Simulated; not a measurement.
### BaLiCl3 (built on the sites of a database entry of BaLiF3): the cell at rest

Symmetry: Pm-3m, No. 221, cubic system. Conventional cell: a = 4.792 Å, b = 4.792 Å, c = 4.792 Å, α = 90.00°, β = 90.00°, γ = 90.00°. Ba has 12 Cl at 3.39 Å nearest. Li has 6 Cl at 2.40 Å nearest. Cl has 2 Li at 2.40 Å and 4 Ba at 3.39 Å nearest. Farther neighbours and most contacts between anions are not listed.

```xyz
5
Lattice="4.7920 0.0000 0.0000 0.0000 4.7920 0.0000 0.0000 0.0000 4.7920" Properties=species:S:1:pos:R:3 pbc="T T T"
Ba    0.0000    0.0000    0.0000
Li    2.3960    2.3960    2.3960
Cl    0.0000    2.3960    2.3960
Cl    2.3960    2.3960    0.0000
Cl    2.3960    0.0000    2.3960
```

| Item | Value |
| --- | --- |
| method | DFT PBEsol, scalar-relativistic, plane waves, PAW |
| program | unnamed code |
| settings of one run | cutoff 420 eV, 4×4×4 k-mesh, fixed occupations |
| cost | 4 runs, 8.3 s in all on 4 threads of Arm Neoverse V2, shared host (the runs of this entry) |
| notes | The structure was built from a prototype and need not be the compound’s stable phase. Spin-orbit coupling is left out, which can matter for the heavy elements here. The starting cell was built on a prototype and not taken from a measurement, so the phase need not exist. |
| space group after relaxation (within 0.01 Å) | Pm-3m |
| lattice constant a | 4.792 Å |
| lattice constant b | 4.792 Å |
| lattice constant c | 4.792 Å |
| volume per atom | 22.0 Å³ |
| gap on the k-mesh | 4.15 eV |

The forces vanish by symmetry and the pressure is 0.003 GPa, within the tolerances set. The cell now holds 22.01 Å³/atom. The relaxation keeps the symmetry of its start, so it says nothing on stability against lower symmetry.

[Logs are printed without paths, hosts, clocks, repeated set-up lines and the standing remarks that a program may print on its own settings, such as how far it seeks lower states.]

[Hosts, paths, dates, database ids (printed as entryN), source tags and the programs' standing remarks are cut or masked in the printed files.]
